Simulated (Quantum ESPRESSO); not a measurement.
# Band extrema and thermoelectric coefficients of Ca2SeO (invented, started as CuAu-ordered zincblende), part 4 of 6

Aim: where do the bands of Ca2SeO (invented, started as CuAu-ordered zincblende) have their extrema, how heavy are electrons and holes, and what Seebeck coefficient follows?

Quantum ESPRESSO 7.5; DFT PBEsol, scalar-relativistic, plane waves, GBRV ultrasoft pseudopotentials.

So far, gap on the ground-state mesh (eV): step 2 (a first look on a coarse mesh) 2.18; step 3 (relaxation) 1.83. The relaxed cell has a = 4.569, c = 3.948 Å (conventional setting).

### 5. Band mesh and path

A mesh of 12×12×14 points at fixed density shows where the extrema lie and feeds the interpolation.

File nscf.in:

```
 &control
  verbosity = 'high'
    calculation='nscf',
    prefix='x',
    outdir='./tmp',
    pseudo_dir='./pseudo',
 /
 &system
  nbnd = 26
    ibrav=0,
    nat=4,
    ntyp=3,
    ecutwfc=45.0,
    ecutrho=270.0,
    occupations='fixed',
 /
 &electrons
  diago_full_acc = .true.
  diago_thr_init = 1.0d-9
    conv_thr=1.0d-12,
    mixing_beta=0.7,
    electron_maxstep=100,
 /
ATOMIC_SPECIES
 O      15.9990  O.upf
 Se     78.9710  Se.upf
 Ca     40.0780  Ca.upf
CELL_PARAMETERS angstrom
     4.569272254    0.000000000    0.000000000
     0.000000000    4.569272254    0.000000000
     0.000000000    0.000000000    3.947501312
ATOMIC_POSITIONS crystal
 O      0.000000000   0.000000000   0.000000000
 Se     0.500000000   0.500000000   0.500000000
 Ca     0.000000000   0.500000000   0.000000000
 Ca     0.500000000   0.000000000   1.000000000
K_POINTS automatic
 12 12 14 0 0 0
```

Started as:

```
$ OMP_NUM_THREADS=1 mpirun -n 4 pw.x -nk 4 -in nscf.in > nscf.out
```

The log of the run:

```text
[banner, memory and clock lines left out]
Program PWSCF v.7.5

     Atomic positions and unit cell read from directory:
     ./tmp/x.save/

     Message from routine setup:
     using ibrav=0 with symmetry is DISCOURAGED, use correct ibrav instead

     G-vector sticks info

     bravais-lattice index     =            0
     lattice parameter (alat)  =       8.6347  a.u.
     unit-cell volume          =     556.1769 (a.u.)^3
     number of atoms/cell      =            4
     number of atomic types    =            3
     number of electrons       =        32.00
     number of Kohn-Sham states=           26
     kinetic-energy cutoff     =      45.0000  Ry
     charge density cutoff     =     270.0000  Ry
     Exchange-correlation= SLA  PW   PSX  PSC
                           (   1   4  10   8   0   0   0)

     celldm(1)=   8.634673  celldm(2)=   0.000000  celldm(3)=   0.000000
     celldm(4)=   0.000000  celldm(5)=   0.000000  celldm(6)=   0.000000

     crystal axes: (cart. coord. in units of alat)
               a(1) = (   1.000000   0.000000   0.000000 )
               a(2) = (   0.000000   1.000000   0.000000 )
               a(3) = (   0.000000   0.000000   0.863923 )

     reciprocal axes: (cart. coord. in units 2 pi/alat)
               b(1) = (  1.000000  0.000000  0.000000 )
               b(2) = (  0.000000  1.000000  0.000000 )
               b(3) = (  0.000000  0.000000  1.157510 )

     PseudoPot. # 1 for O  read from file:
     ./pseudo/O.upf
     Pseudo is Ultrasoft + core correction, Zval =  6.0
     Using radial grid of  737 points,  5 beta functions with:
                l(1) =   0
                l(2) =   0
                l(3) =   1
                l(4) =   1
                l(5) =   2
     Q(r) pseudized with  8 coefficients,  rinner =    0.900   0.900   0.900
                                                       0.900   0.900

     PseudoPot. # 2 for Se read from file:
     ./pseudo/Se.upf
     Pseudo is Ultrasoft + core correction, Zval =  6.0
     Using radial grid of  877 points,  6 beta functions with:
                l(1) =   0
                l(2) =   0
                l(3) =   1
                l(4) =   1
                l(5) =   2
                l(6) =   2
     Q(r) pseudized with  8 coefficients,  rinner =    1.300   1.300   1.300
                                                       1.300   1.300

     PseudoPot. # 3 for Ca read from file:
     ./pseudo/Ca.upf
     Pseudo is Ultrasoft + core correction, Zval = 10.0
     Using radial grid of  845 points,  6 beta functions with:
                l(1) =   0
                l(2) =   0
                l(3) =   1
                l(4) =   1
                l(5) =   2
                l(6) =   2
     Q(r) pseudized with  8 coefficients,  rinner =    1.500   1.500   1.500
                                                       1.500   1.500

     atomic species   valence    mass     pseudopotential
     O                 6.00    15.99900     O ( 1.00)
     Se                6.00    78.97100     Se( 1.00)
     Ca               10.00    40.07800     Ca( 1.00)

     16 Sym. Ops., with inversion, found

   Cartesian axes

     site n.     atom                  positions (alat units)
         1        O      tau(   1) = (   0.0000000   0.0000000   0.0000000  )
         2        Se     tau(   2) = (   0.5000000   0.5000000   0.4319617  )
         3        Ca     tau(   3) = (   0.0000000   0.5000000   0.0000000  )
         4        Ca     tau(   4) = (   0.5000000   0.0000000   0.8639234  )

   Crystallographic axes

     site n.     atom                  positions (cryst. coord.)
         1        O      tau(   1) = (  0.0000000  0.0000000  0.0000000  )
         2        Se     tau(   2) = (  0.5000000  0.5000000  0.5000000  )
         3        Ca     tau(   3) = (  0.0000000  0.5000000  0.0000000  )
         4        Ca     tau(   4) = (  0.5000000  0.0000000  1.0000000  )

     number of k points=   224
                       cart. coord. in units 2pi/alat
        k(    1) = (   0.0000000   0.0000000   0.0000000), wk =   0.0009921
        k(    2) = (   0.0000000   0.0000000   0.0826793), wk =   0.0019841
        k(    3) = (   0.0000000   0.0000000   0.1653586), wk =   0.0019841
        k(    4) = (   0.0000000   0.0000000   0.2480379), wk =   0.0019841
        k(    5) = (   0.0000000   0.0000000   0.3307171), wk =   0.0019841
        k(    6) = (   0.0000000   0.0000000   0.4133964), wk =   0.0019841
        [...]

                       cryst. coord.
        k(    1) = (   0.0000000   0.0000000   0.0000000), wk =   0.0009921
        k(    2) = (   0.0000000   0.0000000   0.0714286), wk =   0.0019841
        k(    3) = (   0.0000000   0.0000000   0.1428571), wk =   0.0019841
        k(    4) = (   0.0000000   0.0000000   0.2142857), wk =   0.0019841
        k(    5) = (   0.0000000   0.0000000   0.2857143), wk =   0.0019841
        k(    6) = (   0.0000000   0.0000000   0.3571429), wk =   0.0019841
        [...]

     Dense  grid:    41667 G-vectors     FFT dimensions: (  45,  45,  40)

     Smooth grid:    22707 G-vectors     FFT dimensions: (  40,  40,  32)

     Dynamical RAM for                 wfc:       1.12 MB

     Dynamical RAM for     wfc (w. buffer):       1.12 MB

     Dynamical RAM for           str. fact:       1.91 MB

     Dynamical RAM for           local pot:       0.00 MB

     Dynamical RAM for          nlocal pot:       2.90 MB

     Dynamical RAM for                qrad:       3.96 MB

     Dynamical RAM for          rho,v,vnew:       3.76 MB

     Dynamical RAM for           G-vectors:       2.56 MB

     Dynamical RAM for          h,s,v(r/c):       0.12 MB

     Dynamical RAM for          <psi|beta>:       0.03 MB

     Dynamical RAM for                 psi:       2.25 MB

     Dynamical RAM for                hpsi:       2.25 MB

     Dynamical RAM for                spsi:       2.25 MB

     Dynamical RAM for      wfcinit/wfcrot:       2.27 MB

     Dynamical RAM for           addusdens:      30.36 MB

     Check: negative core charge=   -0.000002

     The potential is recalculated from file :
     ./tmp/x.save/charge-density

     Starting wfcs are   28 randomized atomic wfcs

     Band Structure Calculation
     Davidson diagonalization with overlap

     Computing kpt #:     1  of    56 on this pool

     Computing kpt #:     2  of    56 on this pool

     Computing kpt #:     3  of    56 on this pool

     Computing kpt #:     4  of    56 on this pool

     Computing kpt #:     5  of    56 on this pool

     Computing kpt #:     6  of    56 on this pool

     Computing kpt #:     7  of    56 on this pool

     Computing kpt #:     8  of    56 on this pool

     Computing kpt #:     9  of    56 on this pool

     Computing kpt #:    10  of    56 on this pool

     Computing kpt #:    11  of    56 on this pool

     Computing kpt #:    12  of    56 on this pool

     Computing kpt #:    13  of    56 on this pool

     Computing kpt #:    14  of    56 on this pool

     Computing kpt #:    15  of    56 on this pool

     Computing kpt #:    16  of    56 on this pool

[...]
c_bands:  1 eigenvalues not converged

[...]
Computing kpt #:    49  of    56 on this pool

     Computing kpt #:    50  of    56 on this pool

     Computing kpt #:    51  of    56 on this pool

     Computing kpt #:    52  of    56 on this pool

     Computing kpt #:    53  of    56 on this pool

     Computing kpt #:    54  of    56 on this pool

     Computing kpt #:    55  of    56 on this pool

     Computing kpt #:    56  of    56 on this pool

     ethr =  1.00E-09,  avg # of iterations = 53.2

     End of band structure calculation

          k = 0.0000 0.0000 0.0000 (  2771 PWs)   bands (ev):

   -32.6417 -32.5293 -14.0132 -14.0132 -13.7907 -13.6720 -13.4891 -13.4891
    -9.0511  -5.5488   4.8373   4.8373   5.4087   6.0668   6.0668   6.2705
     8.0994   9.3598   9.4801   9.7757  10.6845  10.6845  13.1022  13.1022
    13.6329  13.6404

          k = 0.0000 0.0000 0.0827 (  2808 PWs)   bands (ev):

   -32.6414 -32.5291 -14.0124 -14.0124 -13.7969 -13.6754 -13.4888 -13.4888
    -9.0491  -5.5255   4.8280   4.8280   5.1877   6.0379   6.0379   6.1401
     8.3372   9.3758   9.7143   9.8556  10.7699  10.7699  13.0518  13.0518
    13.6357  13.6572

          k = 0.0000 0.0000 0.1654 (  2824 PWs)   bands (ev):

   -32.6407 -32.5285 -14.0101 -14.0101 -13.8141 -13.6849 -13.4880 -13.4880
    -9.0434  -5.4589   4.6418   4.8001   4.8001   5.9274   5.9637   5.9637
     8.8197   9.4217  10.0926  10.3423  11.0094  11.0094  12.9251  12.9251
    13.6439  13.7058

          k = 0.0000 0.0000 0.2480 (  2816 PWs)   bands (ev):

   -32.6396 -32.5277 -14.0068 -14.0068 -13.8389 -13.6985 -13.4868 -13.4868
    -9.0353  -5.3594   4.0051   4.7549   4.7549   5.7274   5.8723   5.8723
     9.3841   9.4903  10.4799  11.1597  11.3539  11.3539  12.7866  12.7866
    13.6557  13.7816

     [... levels at further points cut ...]
          k =-0.5000-0.5000-0.5788 (  2856 PWs)   bands (ev):

   -32.5782 -32.5782 -14.2900 -14.1799 -13.8085 -13.8085 -13.6233 -13.2845
    -8.0060  -5.1777   3.8098   4.1025   4.1025   4.6316   4.7293   4.7293
     9.7942   9.7942  11.3174  11.8740  12.1282  13.1972  13.1972  13.2485
    14.4724  14.4724

     highest occupied, lowest unoccupied level (ev):     6.2705    8.0994

     XML data file, pseudopotentials, collected wavefunctions
```

Elapsed: 58 s, on 4 MPI ranks of Intel Xeon Platinum 8375C at 2.90GHz (Ice Lake), shared host; peak memory 0.09 GiB.

This step gave:

* gap on the band mesh: 1.829 eV

[end of part 4 of 6]

[Launcher and loader lines and one remark on files are left out of these logs.]

[Logs are printed without paths, hosts, clocks, repeated set-up lines and the standing remarks that a program may print on its own settings, such as how far it seeks lower states.]

[Hosts, paths, dates, database ids (printed as entryN), source tags and the programs' standing remarks are cut or masked in the printed files.]
